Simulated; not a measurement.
# Sn wire along [111], 74 atoms a period, H-terminated: bands by functional

Wanted: the relaxed geometry and the bands of the Sn wire along [111], 74 atoms a period, H-terminated.

Program: an electronic-structure code. Level of theory: DFT PBE, plane waves, PAW; relaxation of a wire's period; PAW set soft_1, in the first sound run; inputs show where later runs differ. Results are calculated unless marked as measured.

**1. Set-up**

The cell holds 116 atoms: 74 Sn and 42 H. Cell: a = 23.765 Å, b = 26.389 Å, c = 11.518 Å, α = 90.0°, β = 90.0°, γ = 90.0°. Vacuum lies along a and b. The structure's axis is c.

**2. Relaxing the period**

Band widths follow the bond lengths, so the wire is relaxed first. The atoms and the third cell vector are free; the box across stays fixed as vacuum. A Fermi-Dirac smearing is set since the result may be a metal. The pressure printed is a third of the stress's trace over the whole box, vacuum included; only the stress along the axis is relaxed.

File input.yaml:

```yaml
crystal:
  lattice:
    - [23.765, 0.0, 0.0]
    - [0.0, 26.389, 0.0]
    - [0.0, 0.0, 11.5181378703]
  atoms:
    - { symbol: Sn, position: [0.203192469, 0.345681629, 0.0] }
    - { symbol: Sn, position: [0.203192469, 0.654316038, 0.0] }
    - { symbol: Sn, position: [0.302124934, 0.499998834, 0.0] }
    - { symbol: Sn, position: [0.4010574, 0.654316038, 0.0] }
    - { symbol: Sn, position: [0.499989866, 0.808633242, 0.0] }
    - { symbol: Sn, position: [0.499989866, 0.499998834, 0.0] }
    - { symbol: Sn, position: [0.598922331, 0.654316038, 0.0] }
    - { symbol: Sn, position: [0.203192469, 0.345681629, 0.25] }
    - { symbol: Sn, position: [0.203192469, 0.654316038, 0.25] }
    - { symbol: Sn, position: [0.302124934, 0.499998834, 0.25] }
    - { symbol: Sn, position: [0.4010574, 0.345681629, 0.25] }
    - { symbol: Sn, position: [0.4010574, 0.654316038, 0.25] }
    - { symbol: Sn, position: [0.499989866, 0.191364425, 0.25] }
    - { symbol: Sn, position: [0.499989866, 0.808633242, 0.25] }
    - { symbol: Sn, position: [0.499989866, 0.499998834, 0.25] }
    - { symbol: Sn, position: [0.598922331, 0.345681629, 0.25] }
    - { symbol: Sn, position: [0.598922331, 0.654316038, 0.25] }
    - { symbol: Sn, position: [0.697854797, 0.499998834, 0.25] }
    - { symbol: Sn, position: [0.796787263, 0.345681629, 0.25] }
    - { symbol: Sn, position: [0.796787263, 0.654316038, 0.25] }
    - { symbol: H, position: [0.143067536, 0.479821197, 0.282688573] }
    - { symbol: H, position: [0.302124934, 0.231719699, 0.282688573] }
    - { symbol: H, position: [0.340932468, 0.788455605, 0.282688573] }
    - { symbol: H, position: [0.659047264, 0.788455605, 0.282688573] }
    - { symbol: H, position: [0.697854797, 0.231719699, 0.282688573] }
    - { symbol: H, position: [0.856912195, 0.479821197, 0.282688573] }
    - { symbol: H, position: [0.143067536, 0.314420198, 0.30064476] }
    - { symbol: H, position: [0.143067536, 0.623054606, 0.30064476] }
    - { symbol: H, position: [0.203192469, 0.7168389, 0.30064476] }
    - { symbol: H, position: [0.439864933, 0.160102994, 0.30064476] }
[... 80 atom lines left out ...]
    - { symbol: Sn, position: [0.4010574, 0.345681629, 0.0] }
    - { symbol: Sn, position: [0.499989866, 0.191364425, 0.0] }
    - { symbol: Sn, position: [0.598922331, 0.345681629, 0.0] }
    - { symbol: Sn, position: [0.697854797, 0.499998834, 0.0] }
    - { symbol: Sn, position: [0.796787263, 0.345681629, 0.0] }
    - { symbol: Sn, position: [0.796787263, 0.654316038, 0.0] }
kpoints:
  mp_grid: { grid: [1, 1, 7] }
scf:
  occupations: { method: fermi_dirac, width: 0.05 }
hamiltonian:
  xc: pbe
  pseudopotentials: { kind: paw, paw: { folder: soft_1 } }
relax:
  cell: { fix: [a, b, alpha, beta, gamma] }
  max_steps: 45
  f_tol: 0.03
```

Run with:

```sh
$ dft run input.yaml --threads 16 --pin off --max-ram 61440MiB --backend cuda --events-out ev --progress --plain --runs-dir out --max-vram 78GiB
```

Numbers of over 12 decimals in the logs are rounded to 6 here.

The log of the run:

```text
Engine: dft, aarch64-unknown-linux-gnu
Pseudopotentials: kind: paw
Pseudopotential: Sn, paw, valence charge 14, recommended cutoff 420 eV (normal), soft_1/Sn.paw
Pseudopotential: H, paw, valence charge 1, recommended cutoff 420 eV (normal), soft_1/H.paw
Functional definition: PBE
  parameter kappa = 0.804
  parameter beta = 0.066725
  exchange = pbe_x(kappa = kappa, mu = beta*pi^2/3)
  correlation = pbe_c(beta = beta)
[...]
Crystal: 116 atoms, lattice volume = 7223.423 Å³
Basis set: ecut = 420 eV, 141213 PW (Γ), exchange–correlation on 320×360×160 points (8 copies of the dense FFT grid, shifted against one another)
Bands: 655, of which v1, the nominal top of the filled ones, is band 539 counted from 1 (538 counted from 0)
Symmetry: 4 space group operations
Space group: P2/m (ITA 10), of the structure as read, at distance tolerance 1.9e-4 Å
k-points: 4 of 7
Non-local potential: Sn, projectors of the file, l = 0: 2, l = 1: 2, l = 2: 2, l = 3: 1
Non-local potential: H, projectors of the file, l = 0: 2, l = 1: 1
PAW form: soft (Blöchl's): semilocal exchange-correlation on the pseudo side does not see the compensation charge
PAW one-centre angular grid: Sn, 590 points (default); XC on 64 Gauss nodes
PAW one-centre angular grid: H, 110 points (default); XC on 64 Gauss nodes
Initial density: superposition of atomic densities (neutral atoms: chi_scale 0, normalization atom)
Initial wavefunctions: pseudopotential atomic-orbital guess
[...]
Functional: x = pbe(κ = 0.804, μ = 0.219515), c = pbe(β = 0.066725)
SCF iter   1: F=—  HF=-446457.457357 eV  |F-HF|=—  |Δ(HF+E_count)|=         —  Δρ=2.48e-2  dr2=4.81e1  ethr=3.10e-3  ⟨swp⟩=6.2  Hψ=10832  notcnv=0  defer=176
preconditioner: auto → Resta (q_TF=auto, 1.987 Å⁻¹)  ε∞=2.2  [insulator: Δε(μ)=0.280 eV  Ē_g=7.424 eV  σ=0.050 eV  W_gap=0.89  n_scr=976 (ndim 8)  ℏωp=8.0 eV  f_vac=0.525  D(μ)=0.62/eV (n_scr^D=0)  ε∞_Penn≈2.2  vacuum switching on, ρ_ref=4.0e-3 e/Å³]
SCF iter   2: F=—  HF=-446447.369954 eV  |F-HF|=—  |Δ(HF+E_count)|=    1.01e1  Δρ=1.01e-2  dr2=1.35e1  ethr=3.10e-3  ⟨swp⟩=2.5  Hψ=3539  notcnv=0  defer=387
[...]
SCF iter  13: F=-446445.058883 eV  HF=-446445.058883 eV  |F-HF|=1.66e-8  |Δ(HF+E_count)|=   1.59e-7  Δρ=3.95e-7  dr2=1.82e-8  ethr=9.28e-12  ⟨swp⟩=4.8  Hψ=7721  notcnv=0
SCF 1 converged in 13 iterations: F = -446445.058883 eV  dr2 = 1.82e-8
  greatest PAW one-centre occupation: 0.991 electrons in one spin orbital (limit 2), on the Sn atom at site 19 (counted from 0), in its partial waves of l = 2
relax step   1: F+E_penalty+E_count = -446445.05888271 eV  Δ(F+E_penalty+E_count) = +0.000e0 eV  max|allowed force component| = 1.983e-1 eV/Å  Δτ_max = 0.0000 Å  P = -0.321 GPa  Ω = 7223.423 Å³  fix = [a, b, alpha, beta, gamma]  reactions: a -0.366, b -0.367 GPa; alpha -0.000 GPa/rad  (13 SCF iters, dr2 threshold 1.00e-7 eV, accepted)
[...]
Crystal: 116 atoms, lattice volume = 7173.223 Å³
Basis set: ecut = 420 eV, 140249 PW (Γ), exchange–correlation on 320×360×160 points (8 copies of the dense FFT grid, shifted against one another)
[...]
iter 1 solved again at ethr=2.17e-4 eV; its pass at ethr=3.10e-3 eV (dr2=2.34e0 eV) is discarded
SCF iter   1: F=—  HF=-446443.842295 eV  |F-HF|=—  |Δ(HF+E_count)|=         —  Δρ=6.31e-3  dr2=2.34e0  ethr=2.17e-4  ⟨swp⟩=11.0  Hψ=14483  notcnv=0  defer=2
preconditioner: auto → Resta (q_TF=auto, 1.989 Å⁻¹)  ε∞=1.6  [insulator: Δε(μ)=0.732 eV  Ē_g=18.952 eV  σ=0.050 eV  W_gap=1.00  n_scr=984 (ndim 8)  ℏωp=14.4 eV  f_vac=0.573  D(μ)=0.01/eV (n_scr^D=0)  ε∞_Penn≈1.6  vacuum switching on, ρ_ref=2.6e-2 e/Å³]
SCF iter   2: F=—  HF=-446443.650914 eV  |F-HF|=—  |Δ(HF+E_count)|=   1.91e-1  Δρ=3.05e-3  dr2=1.54e0  ethr=2.17e-4  ⟨swp⟩=7.2  Hψ=4108  notcnv=0  defer=170
[...]
SCF iter  11: F=-446443.487639 eV  HF=-446443.487639 eV  |F-HF|=6.31e-8  |Δ(HF+E_count)|=   2.01e-7  Δρ=1.13e-6  dr2=2.05e-7  ethr=2.28e-10  ⟨swp⟩=4.0  Hψ=5375  notcnv=0
SCF 2 converged in 11 iterations: F = -446443.487639 eV  dr2 = 2.05e-7
  greatest PAW one-centre occupation: 0.990 electrons in one spin orbital (limit 2), on the Sn atom at site 14 (counted from 0), in its partial waves of l = 2
relax step   2: F+E_penalty+E_count = -446443.48763923 eV  Δ(F+E_penalty+E_count) = +1.571e0 eV  max|allowed force component| = 1.140e0 eV/Å  Δτ_max = 0.1942 Å  P = +0.456 GPa  Ω = 7173.223 Å³  energy of the carried Pulay correction = +3.560e-3 eV  fix = [a, b, alpha, beta, gamma]  (11 SCF iters, dr2 threshold 2.46e-6 eV, rejected (line search))
[...]
relax step   3: F+E_penalty+E_count = -446445.32629954 eV  Δ(F+E_penalty+E_count) = -2.674e-1 eV  max|allowed force component| = 7.118e-2 eV/Å  Δτ_max = 0.0652 Å  P = -0.082 GPa  Ω = 7222.913 Å³  energy of the carried Pulay correction = +3.602e-5 eV  fix = [a, b, alpha, beta, gamma]  reactions: a -0.095, b -0.095 GPa; alpha -0.000 GPa/rad  (14 SCF iters, accepted)
[...]
relax step   4: F+E_penalty+E_count = -446445.34441141 eV  Δ(F+E_penalty+E_count) = -1.811e-2 eV  max|allowed force component| = 7.683e-3 eV/Å  Δτ_max = 0.0223 Å  P = -0.009 GPa  Ω = 7215.631 Å³  energy of the carried Pulay correction = +5.510e-4 eV  fix = [a, b, alpha, beta, gamma]  reactions: a -0.013, b -0.013 GPa; alpha +0.000 GPa/rad  (9 SCF iters, dr2 threshold 3.17e-7 eV, accepted)
[...]
relax step   5: F+E_penalty+E_count = -446445.34389131 eV  Δ(F+E_penalty+E_count) = +5.201e-4 eV  max|allowed force component| = 7.699e-3 eV/Å  Δτ_max = 0.0000 Å  P = -0.009 GPa  Ω = 7215.631 Å³  fix = [a, b, alpha, beta, gamma]  reactions: a -0.013, b -0.013 GPa; alpha +0.000 GPa/rad  stress off target by 2.07e-3 GPa on what of the cell is left free  SCF on the basis re-selected at this cell (its energy is not comparable with the rows above)  (6 SCF iters)
[...]
- { symbol: Sn, position: [0.794169, 0.449486, 0.581709] }
    - { symbol: H, position: [0.145993, 0.581753, 0.617727] }
    - { symbol: H, position: [0.244371, 0.735210, 0.617720] }
    - { symbol: H, position: [0.401612, 0.183034, 0.617720] }
    - { symbol: H, position: [0.598368, 0.183034, 0.617720] }
    - { symbol: H, position: [0.755609, 0.735210, 0.617720] }
    - { symbol: H, position: [0.853987, 0.581753, 0.617727] }
    - { symbol: H, position: [0.145993, 0.418247, 0.632273] }
    - { symbol: H, position: [0.244371, 0.264790, 0.632280] }
    - { symbol: H, position: [0.401612, 0.816966, 0.632280] }
    - { symbol: H, position: [0.598368, 0.816966, 0.632280] }
    - { symbol: H, position: [0.755609, 0.264790, 0.632280] }
    - { symbol: H, position: [0.853987, 0.418247, 0.632273] }
    - { symbol: Sn, position: [0.205811, 0.550514, 0.668291] }
    - { symbol: Sn, position: [0.304322, 0.704181, 0.668289] }
    - { symbol: Sn, position: [0.302778, 0.397459, 0.666514] }
    - { symbol: Sn, position: [0.401475, 0.245304, 0.668292] }
    - { symbol: Sn, position: [0.401279, 0.551324, 0.666494] }
    - { symbol: Sn, position: [0.499990, 0.397352, 0.666495] }
    - { symbol: Sn, position: [0.499990, 0.705079, 0.666510] }
    - { symbol: Sn, position: [0.598504, 0.245304, 0.668292] }
    - { symbol: Sn, position: [0.598701, 0.551324, 0.666494] }
    - { symbol: Sn, position: [0.695658, 0.704181, 0.668289] }
    - { symbol: Sn, position: [0.697201, 0.397459, 0.666514] }
    - { symbol: Sn, position: [0.794169, 0.550514, 0.668291] }
    - { symbol: Sn, position: [0.205912, 0.552437, 0.915870] }
    - { symbol: Sn, position: [0.302525, 0.703141, 0.915868] }
    - { symbol: Sn, position: [0.302906, 0.397527, 0.916144] }
    - { symbol: Sn, position: [0.403374, 0.244422, 0.915871] }
    - { symbol: Sn, position: [0.401349, 0.551288, 0.916805] }
    - { symbol: Sn, position: [0.499990, 0.397424, 0.916806] }
    - { symbol: Sn, position: [0.499990, 0.704944, 0.916142] }
    - { symbol: Sn, position: [0.596605, 0.244422, 0.915871] }
    - { symbol: Sn, position: [0.598631, 0.551288, 0.916805] }
    - { symbol: Sn, position: [0.697455, 0.703141, 0.915868] }
    - { symbol: Sn, position: [0.697074, 0.397527, 0.916144] }
    - { symbol: Sn, position: [0.794068, 0.552437, 0.915870] }
    - { symbol: H, position: [0.145191, 0.376325, 0.949320] }
    - { symbol: H, position: [0.145473, 0.684325, 0.950835] }
    - { symbol: H, position: [0.203663, 0.285123, 0.949318] }
    - { symbol: H, position: [0.441520, 0.838549, 0.949314] }
    - { symbol: H, position: [0.499990, 0.131341, 0.950838] }
    - { symbol: H, position: [0.558459, 0.838549, 0.949314] }
    - { symbol: H, position: [0.796317, 0.285123, 0.949318] }
    - { symbol: H, position: [0.854789, 0.376325, 0.949320] }
    - { symbol: H, position: [0.854506, 0.684325, 0.950835] }
    - { symbol: H, position: [0.146093, 0.521192, 0.966178] }
    - { symbol: H, position: [0.302666, 0.765417, 0.966182] }
    - { symbol: H, position: [0.343416, 0.213395, 0.966184] }
    - { symbol: H, position: [0.656563, 0.213395, 0.966184] }
    - { symbol: H, position: [0.697313, 0.765417, 0.966182] }
    - { symbol: H, position: [0.853887, 0.521192, 0.966178] }
    - { symbol: Sn, position: [0.401356, 0.346283, 3.77601230413085e-5] }
    - { symbol: Sn, position: [0.499990, 0.193419, 0.00229692] }
    - { symbol: Sn, position: [0.598624, 0.346283, 3.77601230413085e-5] }
    - { symbol: Sn, position: [0.697127, 0.499931, 3.795839908447838e-5] }
    - { symbol: Sn, position: [0.794620, 0.346808, 0.00108662] }
    - { symbol: Sn, position: [0.794807, 0.653290, 0.00229727] }
```

Run time: 24 s. Hardware: 1 × NVIDIA GB200 with 16 threads of Arm Neoverse V2, shared host; peak memory 2.4 GiB.

Step by step:

| step | energy less that of the first step (eV) | largest force component (eV/Å) | pressure (GPa) | volume (Å³) |
| --- | --- | --- | --- | --- |
| 1 | 0.0000 | 0.1983 | -0.32 | 7223.42 |
| 2 | 1.5712 | 1.1396 | 0.46 | 7173.22 |
| 3 | -0.2674 | 0.0712 | -0.08 | 7222.91 |
| 4 | -0.2855 | 0.0077 | -0.01 | 7215.63 |
| 5 | -0.2850 | 0.0077 | -0.01 | 7215.63 |

Relaxation step 2 was tried and not accepted.

The run keeps the 4 symmetry operations that it works with, so distortions that break them were not tested.

| cell as run | before | after | change |
| --- | --- | --- | --- |
| c (Å) | 11.518 | 11.506 | -0.1 % |

The atoms that moved most (Å, along periodic axes as changes of fractional coordinates times the final cell, across vacuum about the mean position):

| atom | dx | dy | dz | length |
| --- | --- | --- | --- | --- |
| H105 | 0.072 | 0.027 | -0.013 | 0.078 |
| H21 | 0.072 | -0.027 | 0.013 | 0.078 |
| H110 | -0.072 | 0.027 | -0.013 | 0.078 |
| H26 | -0.072 | -0.027 | 0.013 | 0.078 |
| H108 | -0.059 | 0.049 | -0.013 | 0.078 |
| H24 | -0.059 | -0.049 | 0.013 | 0.078 |
| H107 | 0.059 | 0.049 | -0.013 | 0.078 |
| H23 | 0.059 | -0.049 | 0.013 | 0.078 |

This step gave:

```
energy at zero smearing    : -446445.3436 eV
cell length along the wire : 11.51 Å
```

The cell's length comes to 11.506 Å with spin left out.

**3. The wire at its relaxed period**

This step: DFT PBE, plane waves, PAW; bands of a perfect wire; PAW set soft_1.

At the relaxed period the bands are computed along the axis; those that cross an energy going forward count the channels that a perfect wire would open there.

File input.yaml:

```yaml
crystal:
  lattice:
    - [23.765, 0.0, 0.0]
    - [0.0, 26.389, 0.0]
    - [0.0, 0.0, 11.5057130487]
  atoms:
    - { symbol: Sn, position: [0.205360226, 0.346808191, 0.001086616] }
    - { symbol: Sn, position: [0.20517233, 0.653290235, 0.002297268] }
    - { symbol: Sn, position: [0.302853158, 0.499930857, 3.7958e-05] }
    - { symbol: Sn, position: [0.401486243, 0.65378485, 3.7172e-05] }
    - { symbol: Sn, position: [0.499989866, 0.806380886, 0.001086463] }
    - { symbol: Sn, position: [0.499989866, 0.49999994, 0.999859854] }
    - { symbol: Sn, position: [0.598493488, 0.65378485, 3.7172e-05] }
    - { symbol: Sn, position: [0.20517233, 0.346709765, 0.247702732] }
    - { symbol: Sn, position: [0.205360226, 0.653191809, 0.248913384] }
    - { symbol: Sn, position: [0.302853158, 0.500069143, 0.249962042] }
    - { symbol: Sn, position: [0.401486243, 0.34621515, 0.249962828] }
    - { symbol: Sn, position: [0.401355631, 0.653717365, 0.24996224] }
    - { symbol: Sn, position: [0.499989866, 0.193619114, 0.248913537] }
    - { symbol: Sn, position: [0.499989866, 0.80658115, 0.247703077] }
    - { symbol: Sn, position: [0.499989866, 0.50000006, 0.250140146] }
    - { symbol: Sn, position: [0.598493488, 0.34621515, 0.249962828] }
    - { symbol: Sn, position: [0.5986241, 0.653717365, 0.24996224] }
    - { symbol: Sn, position: [0.697126573, 0.500069143, 0.249962042] }
    - { symbol: Sn, position: [0.794807402, 0.346709765, 0.247702732] }
    - { symbol: Sn, position: [0.794619505, 0.653191809, 0.248913384] }
    - { symbol: H, position: [0.146092708, 0.478807723, 0.283822208] }
    - { symbol: H, position: [0.302666299, 0.234583122, 0.283817882] }
    - { symbol: H, position: [0.343416241, 0.786604644, 0.283815761] }
    - { symbol: H, position: [0.656563491, 0.786604644, 0.283815761] }
    - { symbol: H, position: [0.697313433, 0.234583122, 0.283817882] }
    - { symbol: H, position: [0.853887024, 0.478807723, 0.283822208] }
    - { symbol: H, position: [0.145473452, 0.315675002, 0.299165032] }
    - { symbol: H, position: [0.145190899, 0.623674775, 0.300679568] }
    - { symbol: H, position: [0.203662502, 0.714877385, 0.300682235] }
    - { symbol: H, position: [0.441520422, 0.161450833, 0.300685859] }
[... 80 atom lines left out ...]
    - { symbol: Sn, position: [0.401355631, 0.346282635, 3.776e-05] }
    - { symbol: Sn, position: [0.499989866, 0.19341885, 0.002296923] }
    - { symbol: Sn, position: [0.5986241, 0.346282635, 3.776e-05] }
    - { symbol: Sn, position: [0.697126573, 0.499930857, 3.7958e-05] }
    - { symbol: Sn, position: [0.794619505, 0.346808191, 0.001086616] }
    - { symbol: Sn, position: [0.794807402, 0.653290235, 0.002297268] }
kpoints:
  mp_grid: { grid: [1, 1, 7] }
  band_path: { path: ["Γ", Z], npoints: 90 }
scf:
  occupations: { method: fermi_dirac, width: 0.05 }
hamiltonian:
  xc: pbe
  pseudopotentials: { kind: paw, paw: { folder: soft_1 } }
output:
  dos: { e_range: [-5, 4] }
  write_potential: true
  write_density: true
  volumetric_format: npy
```

The log of the run:

```text
[...]
Crystal: 116 atoms, lattice volume = 7215.631 Å³
Basis set: ecut = 420 eV, 141093 PW (Γ)
Bands: 655, of which v1, the nominal top of the filled ones, is band 539 counted from 1 (538 counted from 0)
Symmetry: 4 space group operations
[...]
k-points: 4 of 7
[...]
SCF iter   1: F=—  HF=-446457.943993 eV  |F-HF|=—  |Δ(HF+E_count)|=         —  Δρ=2.51e-2  dr2=4.85e1  ethr=3.10e-3  ⟨swp⟩=6.0  Hψ=11269  notcnv=0  defer=219
[...]
SCF iter   6: F=—  HF=-446445.333631 eV  |F-HF|=—  |Δ(HF+E_count)|=   1.76e-2  Δρ=2.69e-4  dr2=6.32e-3  ethr=5.00e-6  ⟨swp⟩=2.2  Hψ=2958  notcnv=0  defer=340
[...]
SCF iter  11: F=—  HF=-446445.344293 eV  |F-HF|=—  |Δ(HF+E_count)|=   4.66e-6  Δρ=3.00e-6  dr2=2.37e-6  ethr=9.23e-10  ⟨swp⟩=2.2  Hψ=2991  notcnv=0  defer=340
[...]
SCF iter  13: F=-446445.344295 eV  HF=-446445.344295 eV  |F-HF|=2.13e-8  |Δ(HF+E_count)|=   2.59e-7  Δρ=3.61e-7  dr2=1.82e-8  ethr=9.28e-12  ⟨swp⟩=15.8  Hψ=11665  notcnv=0
SCF 1 converged in 13 iterations: F = -446445.344295 eV  dr2 = 1.82e-8
[...]
NSCF: frozen V_eff on 91 k-points
[...]
SCF converged after 13 iterations
[...]
```

Wall time 68 s (1 × NVIDIA GB200 with 16 threads); peak memory 7.7 GiB; 3.4 min of CPU time.

The column dr2 measures how far the density is from self-consistency, as an energy; F and HF (Harris–Foulkes) agree once it is small.

This step gave:

- energy at zero smearing: -446445.3440 eV
- band gap: 0.5988 eV

(Part 1 of 2 ends here.)

[Logs are printed without paths, hosts, clocks, repeated set-up lines and the standing remarks that a program may print on its own settings, such as how far it seeks lower states.]

[Hosts, paths, dates, database ids (printed as entryN), source tags and the programs' standing remarks are cut or masked in the printed files.]
